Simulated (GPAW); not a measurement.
Two runs on YAs (honeycomb monolayer).

The cell holds 2 atoms: 1 Y and 1 As. Its edges and angles: a = 4.605 Å, b = 4.605 Å, c = 11.400 Å, α = 90.0°, β = 90.0°, γ = 120.0°. Vacuum lies along c.

```xyz
2
Lattice="4.6046 0.0000 0.0000 -2.3023 3.9877 0.0000 0.0000 0.0000 11.4000" Properties=species:S:1:pos:R:3
Y     0.0000    2.6585    5.6303
As    2.3023    1.3292    5.7700
```

The structure was relaxed with LDA. The runs that relaxed it are not among those shown.

The first (GPAW, one-shot HSE06 on LDA, PAW, 6×6×1 mesh, static) moved the gap on the mesh from 1.47 eV to 2.44 eV.

What gap does the second give (GPAW, one-shot Hartree-Fock on LDA, PAW, 6×6×1 mesh, static)?

7.44 eV, that is +4.99 eV from the first. Without screening, exchange opens the gap far too much.

Measured cost of this study's runs, whether or not they are used above (GPAW, YAs, 2 atoms, cutoff 450 eV), all on 4 MPI ranks of Arm Neoverse V1, shared host:

| run | level | k-mesh | wall time |
| --- | --- | --- | --- |
| SCF | LDA | 9×9×1 | 7.3 s |
| hybrid levels | HSE06 on LDA | 6×6×1 | 3.6 s |
| hybrid levels | Hartree-Fock on LDA | 6×6×1 | 3.7 s |

Each time is that of one step. Some steps read the files of earlier runs, which need not all be listed here.

[Paths, hosts, dates, memory and timing lines, banners, echoed tables and standing remarks are left out of the program output.]

[Logs are printed without paths, hosts, clocks, repeated set-up lines and the standing remarks that a program may print on its own settings, such as how far it seeks lower states.]

[Runs of the session that timed out or met a known fault of the program may be left out.]

[Hosts, paths, dates, database ids (printed as entryN), source tags and the programs' standing remarks are cut or masked in the printed files.]
